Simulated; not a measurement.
Computed results, one entry a study.

**1T-TiSSe bilayer (AB) in a perpendicular field**

The cell holds 6 atoms: 2 Se, 2 Ti and 2 S. Its edges and angles: a = 3.438 Å, b = 3.438 Å, c = 27.059 Å, α = 90.0°, β = 90.0°, γ = 120.0°. Regions: layer 1: 1T-TiSSe, 3 atoms (1 Se, 1 Ti and 1 S); layer 2: 1T-TiSSe, 3 atoms (1 Se, 1 Ti and 1 S). Vacuum lies along c.

```xyz
6
Lattice="3.4383 0.0000 0.0000 -1.7191 2.9777 0.0000 0.0000 0.0000 27.0594" Properties=species:S:1:pos:R:3
Se    1.7191    0.9926    9.0000
Ti    0.0000    0.0000   10.6306
S     0.0000    1.9851   11.9763
Se    0.0000    0.0000   15.0842
Ti    0.0000    1.9851   16.7114
S     1.7191    0.9926   18.0594
```

| Quantity | Value |
| --- | --- |
| method | plane-wave DFT, PBE-D4, built-in PAW (and 4 further levels or steps) |
| program | unnamed code |
| settings of one run | cutoff 420 eV, 18×18×1 k-mesh, smearing width 0.05 eV, 2 layers, stack 1T-TiSSe bilayer (AB) |
| cost | 12 runs, 4.5 min in all on 4 threads of Intel Xeon Platinum 8488C (Sapphire Rapids), shared host (the runs of this entry) |
| notes | The program’s warnings: xc potential rough in thin density. There is no gap over 0.03 eV, with or without the field. The main runs have no spin polarisation; a magnetic state could lie lower and would change these results. The field series itself is without spin-orbit coupling. |
| gap without field | none |
| work function, upper face | 5.48 eV |
| step between the vacuum levels | 0.0850 eV |
| equivalent conductor thickness, atoms held | 11.0 Å |
| equivalent conductor thickness, atoms relaxed | 11.1 Å |
| largest split over 2k that stays linear in k at 0.2 V/Å | 0.191 eV Å |

The induced dipole equals that of a perfect conductor 11.04 Å thick, while the outer atoms lie 9.06 Å apart. The two faces differ: the vacuum level above lies 0.08 eV higher than the one below.

[Logs are printed without paths, hosts, clocks, repeated set-up lines and the standing remarks that a program may print on its own settings, such as how far it seeks lower states.]

[Hosts, paths, dates, database ids (printed as entryN), source tags and the programs' standing remarks are cut or masked in the printed files.]

[Maps of the electrostatic potential energy from the program leave out the sawtooth potential of an applied field or a dipole correction, so their vacuum need not be flat; planar profiles and work functions include it.]
